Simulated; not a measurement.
## Grüneisen parameters and expansion of WC (Qusongite, P-6m2)

Which modes of WC (Qusongite) drive its thermal expansion?

Calculated with an electronic-structure code; DFT LDA, scalar-relativistic, plane waves, PAW; PAW set soft_1.

## 1. Set-up

It takes space group P-6m2 (No. 187, hexagonal). The conventional cell has a = 2.907 Å, b = 2.907 Å, c = 2.837 Å, α = 90.00°, β = 90.00°, γ = 120.00°. W has 6 C at 2.20 Å nearest. C has 6 W at 2.20 Å nearest. Farther neighbours are not listed.

Coordinates:

```cif
data_structure
_symmetry_space_group_name_H-M 'P-6m2'
_symmetry_Int_Tables_number 187
_cell_length_a 2.9065
_cell_length_b 2.9065
_cell_length_c 2.8366
_cell_angle_alpha 90.000
_cell_angle_beta 90.000
_cell_angle_gamma 120.000
_cell_volume 20.75
loop_
_atom_site_label
_atom_site_type_symbol
_atom_site_symmetry_multiplicity
_atom_site_Wyckoff_symbol
_atom_site_fract_x
_atom_site_fract_y
_atom_site_fract_z
_atom_site_occupancy
W1 W 1 a 0.00000 0.00000 0.00000 1
C1 C 1 f 0.66667 0.33333 0.50000 1
```

## 2. A first coarse run

Before spending time, one coarse run tells the gap and the pressure of the starting cell.

input.yaml reads:

```yaml
crystal:
  lattice:
    - [2.9065, 0.0, 0.0]
    - [-1.45325, 2.5171028361, 0.0]
    - [0.0, 0.0, 2.8366]
  atoms:
    - { symbol: W, position: [0.0, 0.0, 0.0] }
    - { symbol: C, position: [0.6666666667, 0.3333333333, 0.5] }
kpoints:
  mp_grid: { grid: [9, 9, 6] }
hamiltonian:
  xc: lda
  pseudopotentials: { kind: paw, paw: { folder: soft_1 }, xc_functional: pbe }
scf:
  occupations: { method: gaussian, width: 0.1 }
  lower_state_search: "off"
output:
  forces: true
  stress: true
  eigenvalues: true
```

On the command line:

```sh
$ dft run input.yaml --threads 18 --pin off --max-ram 92160MiB --backend cuda --events-out ev --progress --plain --runs-dir out --max-vram 78GiB
```

Numbers of over 12 decimals in the logs are rounded to 6 here.

The log of the run:

```text
Engine: dft, aarch64-unknown-linux-gnu
Pseudopotentials: kind: paw
Pseudopotential: W, paw, valence charge 14, recommended cutoff 420 eV (normal), soft_1/W.paw
Pseudopotential: C, paw, valence charge 4, recommended cutoff 420 eV (normal), soft_1/C.paw
Functional definition: SPW92
  exchange = slater_x
  correlation = pw_c
device memory: the entry about to start is reckoned to put 1.0 GiB on a device that reports 121.7 GiB free (of which the cap on the GPU budget leaves the run 78.0 GiB)
GPU FFT provider: cuFFT
GPU libraries: cuBLAS 13.8.1, cuFFT 12.4.0, cuSOLVER 12.3.2
GPU matrix products: emulated (plane waves: as basis.precision tells), large ones in fixed point in workspaces of 1.00 GiB
Crystal: 2 atoms, lattice volume = 20.752 Å³
Basis set: ecut = 420 eV, 405 PW (Γ)
Bands: 13, of which v1, the nominal top of the filled ones, is band 9 counted from 1 (8 counted from 0)
Symmetry: 12 space group operations
Space group: P-6m2 (ITA 187), of the structure as read, at distance tolerance 2.7e-5 Å
k-points: 48 of 486 (time reversal used)
Non-local potential: W, projectors of the file, l = 0: 3, l = 1: 2, l = 2: 2, l = 3: 1
Non-local potential: C, projectors of the file, l = 0: 2, l = 1: 2, l = 2: 1
PAW form: soft (Blöchl's): semilocal exchange-correlation on the pseudo side does not see the compensation charge
PAW frozen core: W, regenerated for the run's functional, and the local potential with it (the file was generated under x = pbe(κ = 0.804, μ = 0.219515), c = pbe(β = 0.066725))
PAW frozen core: C, regenerated for the run's functional, and the local potential with it (the file was generated under x = pbe(κ = 0.804, μ = 0.219515), c = pbe(β = 0.066725))
PAW one-centre angular grid: W, 590 points (default); XC on 64 Gauss nodes
PAW one-centre angular grid: C, 110 points (default); XC on 64 Gauss nodes
Initial density: superposition of atomic densities (chi_scale 0.1, normalization cell, long waves kept (reshape's long-wave potential 0.00 eV rms))
Initial wavefunctions: pseudopotential atomic-orbital guess
GPU buffer pool allocated for 8000 grid points (all kernels)
GPU transforms: local potential and band sums: pruned to the plane-wave sphere, on 20×20×20
Functional: x = slater, c = lda
SCF iter   1: F=—  HF=-10375.397927 eV  |F-HF|=—  |Δ(HF+E_count)|=         —  Δρ=1.32e-1  dr2=4.89e0  ethr=3.10e-3  ⟨swp⟩=5.0  Hψ=2973  notcnv=0
preconditioner: auto → none  [metal: Δε(μ)=0.072 eV  Ē_g=10.710 eV  σ=0.100 eV  W_gap=0.35  n_scr=8 (ndim 8)  ℏωp=25.8 eV  f_vac=0.000  D(μ)=0.18/eV (n_scr^D=0)  sad-step TF]
SCF iter   2: F=—  HF=-10374.780249 eV  |F-HF|=—  |Δ(HF+E_count)|=   6.18e-1  Δρ=9.24e-2  dr2=2.46e0  ethr=3.10e-3  ⟨swp⟩=2.0  Hψ=1196  notcnv=0
SCF iter   3: F=—  HF=-10374.157450 eV  |F-HF|=—  |Δ(HF+E_count)|=   6.23e-1  Δρ=6.40e-3  dr2=5.94e-3  ethr=3.10e-3  ⟨swp⟩=2.3  Hψ=1070  notcnv=0
SCF iter   4: F=—  HF=-10374.158099 eV  |F-HF|=—  |Δ(HF+E_count)|=   6.49e-4  Δρ=1.18e-3  dr2=1.25e-4  ethr=3.30e-5  ⟨swp⟩=2.0  Hψ=1379  notcnv=0
SCF iter   5: F=—  HF=-10374.158176 eV  |F-HF|=—  |Δ(HF+E_count)|=   7.70e-5  Δρ=2.33e-4  dr2=1.03e-5  ethr=6.96e-7  ⟨swp⟩=2.1  Hψ=859  notcnv=0
SCF iter   6: F=—  HF=-10374.158129 eV  |F-HF|=—  |Δ(HF+E_count)|=   4.66e-5  Δρ=2.37e-5  dr2=9.75e-8  ethr=5.56e-10  ⟨swp⟩=4.5  Hψ=3355  notcnv=0
SCF iter   7: F=-10374.158129 eV  HF=-10374.158129 eV  |F-HF|=1.37e-9  |Δ(HF+E_count)|=   3.31e-8  Δρ=4.40e-6  dr2=2.47e-9  ethr=5.41e-10  ⟨swp⟩=2.2  Hψ=2219  notcnv=0
SCF 1 converged in 7 iterations: F = -10374.158129 eV  dr2 = 2.47e-9
  greatest PAW one-centre occupation: 0.999 electrons in one spin orbital (limit 2), on the W atom at site 0 (counted from 0), in its partial waves of l = 0
SCF converged after 7 iterations
Free energy (F): -10374.158129 eV
Harris-Foulkes:  -10374.158129 eV  (|F-HF|=1.37e-9)
Internal energy: -10374.154339 eV  (E = F + TS)
E sigma→0 (E₀):  -10374.156234 eV
Entropy (-TS):   -0.003791 eV (-1.895 meV/atom)
Fermi energy:    20.130734 eV
--- Per-component energies (eV) ---
  E_band       = -66.292304
  E_kinetic    = 509.715931
  E_local      = -609.336529  (includes V_loc(G=0)·N_el)
  E_nonlocal   = 3.884977
  E_hartree    = 247.784929
  E_xc         = -313.748539
  E_vxc        = -290.787160  (∫ρ·V_xc dr)
  E_paw        = -8416.541709  (= ΣΔE_a)
  E_vpaw       = -175.339604  (= ΣTr[D̂ρ^β])
  E_aug_tail   = 0.000164  (compensation charges beyond the density's cutoff)
  E_ewald      = -1796.259643
  E_core_change = 0.346082  (= ΣΔE_core)
  E_smearing   = -0.003791  (= −TS)
  E_closure    = 0.000000  (closes the sum)
  Σ components = -10374.158129   (vs F -10374.158129, Δ=0.00e0)
--- Forces (eV/Å), atoms counted from 1 ---
  atom   1  W     -0.00000000     0.00000000     0.00000000
  atom   2  C      0.00000000    -0.00000000     0.00000000
  max |Σ_I F_I| component: 2.17e-16 eV/Å
--- Stress (GPa, compression-positive) ---
       -8.292706       0.000000      -0.000000
        0.000000      -8.292706      -0.000000
       -0.000000      -0.000000     -12.111644
  P = ⅓ Tr σ = -9.5657 GPa (-95.657 kbar)
--- Band table (eV; the first three rows and the last of 48) ---
  k-point 0: bands = [... 5 lower, 15.7903, 16.7675, 16.7675, 20.2067, 23.2879, 23.2879, 25.6920, 25.6920]
  k-point 1: bands = [... 5 lower, 15.3374, 17.0647, 17.0647, 20.3579, 21.6820, 21.6820, 26.2835, 26.2835]
  k-point 2: bands = [... 5 lower, 13.4125, 17.7447, 17.7447, 19.9848, 19.9848, 22.1592, 25.4156, 25.4156]
  k-point 47: bands = [... 5 lower, 12.8921, 14.7435, 18.5377, 19.4726, 24.4840, 26.5245, 27.6694, 29.1704]
```

Run time: 0.81 s. Hardware: 1 × NVIDIA GB200 with 18 threads of Arm Neoverse V2, shared host; peak memory 1 GiB; 1.6 s of CPU time.

This step gave:

```
pressure          : -9.566 GPa
volume per atom   : 10.38 Å³/atom
gap on the k-mesh : 0 eV
```

The start is under -9.6 GPa at this level and looks like a metal on this mesh.

## 3. A loose first relaxation

The start is far from rest, so a relaxation with loose thresholds first brings it near the minimum.

Edit input.yaml of step 2 so:

```diff
@@ -9,3 +9,3 @@
 kpoints:
-  mp_grid: { grid: [9, 9, 6] }
+  mp_grid: { grid: [9, 9, 8] }
 hamiltonian:
@@ -20 +20,6 @@
   eigenvalues: true
+relax:
+  adjacent_minimum: "off"
+  f_tol: 0.05
+  max_steps: 80
+  cell: { stress_tol: 0.5 }
```

The log of the run:

```text
[...]
Crystal: 2 atoms, lattice volume = 20.752 Å³
Basis set: ecut = 420 eV, 405 PW (Γ)
Bands: 13, of which v1, the nominal top of the filled ones, is band 9 counted from 1 (8 counted from 0)
Symmetry: 12 space group operations
[...]
k-points: 60 of 648 (time reversal used)
[...]
SCF iter   1: F=—  HF=-10375.398686 eV  |F-HF|=—  |Δ(HF+E_count)|=         —  Δρ=1.32e-1  dr2=4.87e0  ethr=3.10e-3  ⟨swp⟩=5.0  Hψ=3756  notcnv=0
[...]
SCF iter   2: F=—  HF=-10374.327595 eV  |F-HF|=—  |Δ(HF+E_count)|=    1.07e0  Δρ=5.01e-2  dr2=6.75e-1  ethr=3.10e-3  ⟨swp⟩=2.6  Hψ=1743  notcnv=0
[...]
SCF iter   7: F=-10374.165773 eV  HF=-10374.165773 eV  |F-HF|=4.39e-9  |Δ(HF+E_count)|=   2.76e-8  Δρ=5.11e-6  dr2=5.66e-9  ethr=5.56e-10  ⟨swp⟩=4.0  Hψ=2885  notcnv=0
SCF 1 converged in 7 iterations: F = -10374.165773 eV  dr2 = 5.66e-9
[...]
relax step   1: F+E_penalty+E_count = -10374.16577312 eV  Δ(F+E_penalty+E_count) = +0.000e0 eV  max|allowed force component| = 7.401e-17 eV/Å  Δτ_max = 0.0000 Å  P = -9.667 GPa  Ω = 20.752 Å³  (7 SCF iters, dr2 threshold 1.00e-7 eV, accepted)
[...]
Crystal: 2 atoms, lattice volume = 19.999 Å³
[...]
iter 1 solved again at ethr=8.88e-5 eV; its pass at ethr=3.10e-3 eV (dr2=1.60e-2 eV) is discarded
[...]
SCF iter   2: F=—  HF=-10374.177762 eV  |F-HF|=—  |Δ(HF+E_count)|=   3.45e-3  Δρ=3.13e-3  dr2=2.42e-3  ethr=8.88e-5  ⟨swp⟩=1.8  Hψ=932  notcnv=0
[...]
SCF iter   6: F=-10374.177153 eV  HF=-10374.177153 eV  |F-HF|=7.28e-12  |Δ(HF+E_count)|=  2.07e-10  Δρ=1.48e-6  dr2=9.25e-11  ethr=1.57e-11  ⟨swp⟩=1.4  Hψ=2188  notcnv=0
SCF 2 converged in 6 iterations: F = -10374.177153 eV  dr2 = 9.25e-11
relax step   2: F+E_penalty+E_count = -10374.17715282 eV  Δ(F+E_penalty+E_count) = -1.138e-2 eV  max|allowed force component| = 7.401e-17 eV/Å  Δτ_max = 0.0000 Å  P = +5.684 GPa  Ω = 19.999 Å³  energy of the carried Pulay correction = +1.167e-3 eV  (6 SCF iters, dr2 threshold 2.00e-7 eV, accepted)
[...]
Crystal: 2 atoms, lattice volume = 20.280 Å³
[...]
SCF iter   6: F=-10374.181165 eV  HF=-10374.181165 eV  |F-HF|=1.09e-11  |Δ(HF+E_count)|=  1.07e-10  Δρ=2.23e-7  dr2=1.01e-11  ethr=1.20e-12  ⟨swp⟩=1.0  Hψ=2135  notcnv=0
SCF 3 converged in 6 iterations: F = -10374.181165 eV  dr2 = 1.01e-11
relax step   3: F+E_penalty+E_count = -10374.18116494 eV  Δ(F+E_penalty+E_count) = -4.012e-3 eV  max|allowed force component| = 3.701e-16 eV/Å  Δτ_max = 0.0000 Å  P = -0.107 GPa  Ω = 20.280 Å³  energy of the carried Pulay correction = +7.321e-4 eV  (6 SCF iters, dr2 threshold 2.00e-7 eV, accepted)
[...]
relax step   4: F+E_penalty+E_count = -10374.18165195 eV  Δ(F+E_penalty+E_count) = -4.870e-4 eV  max|allowed force component| = 1.203e-16 eV/Å  Δτ_max = 0.0000 Å  P = -0.216 GPa  Ω = 20.276 Å³  energy of the carried Pulay correction = +7.349e-4 eV  (6 SCF iters, dr2 threshold 2.00e-7 eV, accepted)
[...]
relax step   5: F+E_penalty+E_count = -10374.18168855 eV  Δ(F+E_penalty+E_count) = -3.660e-5 eV  max|allowed force component| = 3.701e-17 eV/Å  Δτ_max = 0.0000 Å  P = -0.003 GPa  Ω = 20.267 Å³  energy of the carried Pulay correction = +7.491e-4 eV  (6 SCF iters, dr2 threshold 2.00e-7 eV, accepted)
[...]
SCF iter   1: F=—  HF=-10374.180993 eV  |F-HF|=—  |Δ(HF+E_count)|=         —  Δρ=8.04e-5  dr2=1.89e-7  ethr=1.68e-8  ⟨swp⟩=3.6  Hψ=6156  notcnv=0
[...]
SCF iter   2: F=—  HF=-10374.180993 eV  |F-HF|=—  |Δ(HF+E_count)|=   5.85e-8  Δρ=3.92e-5  dr2=3.64e-8  ethr=1.05e-9  ⟨swp⟩=2.0  Hψ=1024  notcnv=0
[...]
SCF iter   3: F=-10374.180993 eV  HF=-10374.180993 eV  |F-HF|=2.16e-10  |Δ(HF+E_count)|=   2.93e-8  Δρ=2.95e-6  dr2=2.29e-10  ethr=2.02e-10  ⟨swp⟩=2.1  Hψ=1284  notcnv=0
[...]
SCF iter   7: F=-10374.180993 eV  HF=-10374.180993 eV  |F-HF|=0.00e0  |Δ(HF+E_count)|=  1.82e-12  Δρ=6.74e-10  dr2=7.06e-17  ethr=1.00e-12  ⟨swp⟩=1.0  Hψ=1800  notcnv=0
SCF 6 converged in 7 iterations: F = -10374.180993 eV  dr2 = 7.06e-17
relax step   6: F+E_penalty+E_count = -10374.18099310 eV  Δ(F+E_penalty+E_count) = +6.954e-4 eV  max|allowed force component| = 3.238e-17 eV/Å  Δτ_max = 0.0000 Å  P = -0.044 GPa  Ω = 20.267 Å³  stress off target by 4.58e-2 GPa  SCF on the basis re-selected at this cell (its energy is not comparable with the rows above)  (7 SCF iters)
basis re-selected at this cell: Δ(F+E_penalty+E_count) = +6.954e-4 eV, ΔP = -0.040 GPa vs the last step (what re-selecting the basis moved, of the pressure what is left beyond the Pulay correction that the steps carried, after the strain that the cell walked since its last selection, with what the two solves' SCF thresholds leave and, on support functions, any second-order correction that the steps lacked; it is no m [...]
SCF converged after 7 iterations
Free energy (F): -10374.180993 eV
[...]
Internal energy: -10374.178960 eV  (E = F + TS)
E sigma→0 (E₀):  -10374.179976 eV
Entropy (-TS):   -0.002033 eV (-1.017 meV/atom)
Fermi energy:    20.667942 eV
[...]
--- Stress (GPa, compression-positive) ---
       -0.042639       0.000000       0.000000
        0.000000      -0.042639       0.000000
        0.000000       0.000000      -0.045801
  P = ⅓ Tr σ = -0.0437 GPa (-0.437 kbar)
--- Band table (eV; the first three rows and the last of 60) ---
  k-point 0: bands = [... 5 lower, 16.2195, 17.2162, 17.2162, 20.7905, 23.9685, 23.9685, 26.3935, 26.3935]
  k-point 1: bands = [... 5 lower, 16.0259, 17.3919, 17.3919, 20.7992, 22.8393, 22.8393, 26.9393, 26.9393]
  k-point 2: bands = [... 5 lower, 15.0093, 17.8580, 17.8580, 21.2759, 21.2759, 21.6393, 26.7190, 26.7190]
  k-point 59: bands = [... 5 lower, 13.2416, 15.2082, 19.1189, 20.0282, 25.1967, 27.3420, 28.4793, 30.0435]
--- Relaxed structure (5 steps of the walk, 5 accepted, 1 SCFs on fresh bases) ---
  F+E_penalty+E_count = -10374.18099310 eV   max|allowed force component| = 3.238e-17 eV/Å   (the final SCF, on the basis selected at the relaxed cell)
  cell:  # Å, volume = 20.2668 Å³
    - [2.885386, -2.344094414571646e-18, 0]
    - [-1.442693, 2.498818, 0]
    - [0, 0, 2.810914]
  atoms:
    - { symbol: W, position: [-3.700743415524895e-17, 0, 0.0] }
    - { symbol: C, position: [0.666667, 0.333333, 0.5] }
```

The job ended after 2.9 s (1 × NVIDIA GB200 with 18 threads; peak memory 1 GiB).

The steps of the relaxation:

```csv
step,energy less that of the first step (eV),largest force component (eV/Å),pressure (GPa),volume (Å³)
1,0.0000,0.0000,-9.67,20.75
2,-0.0114,0.0000,5.68,20.00
3,-0.0154,0.0000,-0.11,20.28
4,-0.0159,0.0000,-0.22,20.28
5,-0.0159,0.0000,0.00,20.27
6*,-0.0152,0.0000,-0.04,20.27
```

Relaxation steps marked * repeat the geometry before them on a plane-wave basis chosen anew for their cell, so energy and pressure can jump there.

The run keeps the 12 symmetry operations that it works with, so distortions that break them were not tested.

```csv
"conventional cell, symmetrised",before,after,change
a (Å),2.907,2.885,-0.7 %
b (Å),2.907,2.885,-0.7 %
c (Å),2.837,2.811,-0.9 %
volume (Å³/atom),10.38,10.13,-2.3 %
```

Final coordinates:

```xyz
2
Lattice="2.8854 0.0000 0.0000 -1.4427 2.4988 0.0000 0.0000 0.0000 2.8109" Properties=species:S:1:pos:R:3 pbc="T T T"
W     0.0000    0.0000    0.0000
C     1.4427    0.8329    1.4055
```

This step gave:

```yaml
pressure: -0.04369 GPa
volume_per_atom: 10.13 Å³/atom
```

The relaxation ends with a pressure of -0.04 GPa.

## 4. Finding the static equilibrium

The vibrations must be taken about the equilibrium of this functional, not about the starting cell, so the structure is relaxed.

input.yaml, the sections that differ from step 3:

```yaml
crystal:
  lattice:
    - [2.8853862745, 0.0, 0.0]
    - [-1.4426931373, 2.4988178135, 0.0]
    - [0.0, 0.0, 2.8109142861]
  atoms:
    - { symbol: W, position: [0.0, 0.0, 0.0] }
    - { symbol: C, position: [0.6666666667, 0.3333333333, 0.5] }
kpoints:
  mp_grid: { grid: [18, 18, 14] }
relax:
  adjacent_minimum: "off"
  f_tol: 0.005
  max_steps: 80
  cell: { stress_tol: 0.05 }
# hamiltonian, scf, output: as in step 3
```

The log of the run:

```text
[...]
Crystal: 2 atoms, lattice volume = 20.267 Å³
Basis set: ecut = 420 eV, 405 PW (Γ)
Bands: 13, of which v1, the nominal top of the filled ones, is band 9 counted from 1 (8 counted from 0)
Symmetry: 12 space group operations
[...]
k-points: 296 of 4536 (time reversal used)
[...]
k-point 295: bands = [... 5 lower, 13.2548, 15.2170, 19.1342, 20.0204, 25.2016, 27.3605, 28.4842, 30.0390]
--- Relaxed structure (3 steps of the walk, 2 accepted, 1 SCFs on fresh bases) ---
[...]
cell:  # Å, volume = 20.2602 Å³
    - [2.883910, 2.8852773806492642e-11, 0.0]
    - [-1.441955, 2.497539, 0.0]
    - [0.0, 0.0, 2.812873]
  atoms:
    - { symbol: W, position: [-3.700743415524894e-17, 0, 0.0] }
    - { symbol: C, position: [0.666667, 0.333333, 0.500000] }
[key lines of the parts left out:]
SCF converged after 7 iterations
Free energy (F): -10374.181275 eV
Fermi energy:    20.689372 eV
P = ⅓ Tr σ = -0.0013 GPa (-0.013 kbar)
```

Elapsed: 3.6 s, on 1 × NVIDIA GB200 with 18 threads; peak memory 1.1 GiB; 19 s of CPU time.

Little changed from the start: no atom moved by 0.005 Å and no cell edge by 0.1 %.

Numbers from this step:

* pressure: -0.001267 GPa

## 5. Tight relaxation

The thresholds are tightened for a last relaxation ahead of the phonons, and where mesh or smearing change with them the cell follows.

input.yaml, the sections that differ from step 4:

```yaml
crystal:
  lattice:
    - [2.8839095833, 0.0, 0.0]
    - [-1.4419547917, 2.4975389613, 0.0]
    - [0.0, 0.0, 2.8128730691]
  atoms:
    - { symbol: W, position: [0.0, 0.0, 0.0] }
    - { symbol: C, position: [0.6666666667, 0.3333333333, 0.5] }
kpoints:
  mp_grid: { grid: [18, 18, 16] }
scf:
  occupations: { method: methfessel_paxton, width: 0.2 }
  lower_state_search: "off"
relax:
  adjacent_minimum: "off"
  f_tol: 0.001
  max_steps: 60
  cell: { stress_tol: 0.01 }
# hamiltonian, output: as in step 4
```

The log of the run:

```text
[...]
Crystal: 2 atoms, lattice volume = 20.260 Å³
Basis set: ecut = 420 eV, 405 PW (Γ)
Bands: 13, of which v1, the nominal top of the filled ones, is band 9 counted from 1 (8 counted from 0)
Symmetry: 12 space group operations
[...]
k-points: 333 of 5184 (time reversal used)
[...]
k-point 332: bands = [... 5 lower, 13.2549, 15.2171, 19.1347, 20.0201, 25.2015, 27.3605, 28.4841, 30.0393]
--- Relaxed structure (3 steps of the walk, 2 accepted, 1 SCFs on fresh bases) ---
[...]
cell:  # Å, volume = 20.2602 Å³
    - [2.883931, 2.8867789045622012e-11, 0.0]
    - [-1.441966, 2.497558, 0.0]
    - [0.0, 0.0, 2.812825]
  atoms:
    - { symbol: W, position: [-3.700743415524895e-17, 0, 0.0] }
    - { symbol: C, position: [0.666667, 0.333333, 0.5] }
[key lines of the parts left out:]
SCF converged after 3 iterations
Free energy (F): -10374.179924 eV
Fermi energy:    20.680733 eV
P = ⅓ Tr σ = 0.0008 GPa (0.008 kbar)
```

Wall time 4 s (1 × NVIDIA GB200 with 18 threads); peak memory 1 GiB.

Little changed from the start: no atom moved by 0.005 Å and no cell edge by 0.1 %.

Numbers from this step:

```yaml
pressure: 7.91e-4 GPa
```

The residual pressure is 7.9e-4 GPa, small enough for phonons.

(Continued in part 2 of 4.)

[Logs are printed without paths, hosts, clocks, repeated set-up lines and the standing remarks that a program may print on its own settings, such as how far it seeks lower states.]

[Hosts, paths, dates, database ids (printed as entryN), source tags and the programs' standing remarks are cut or masked in the printed files.]

[A step with changed settings may run another functional than the one named; its input shows which.]

[Of the runs on displaced cells, only some may be shown.]
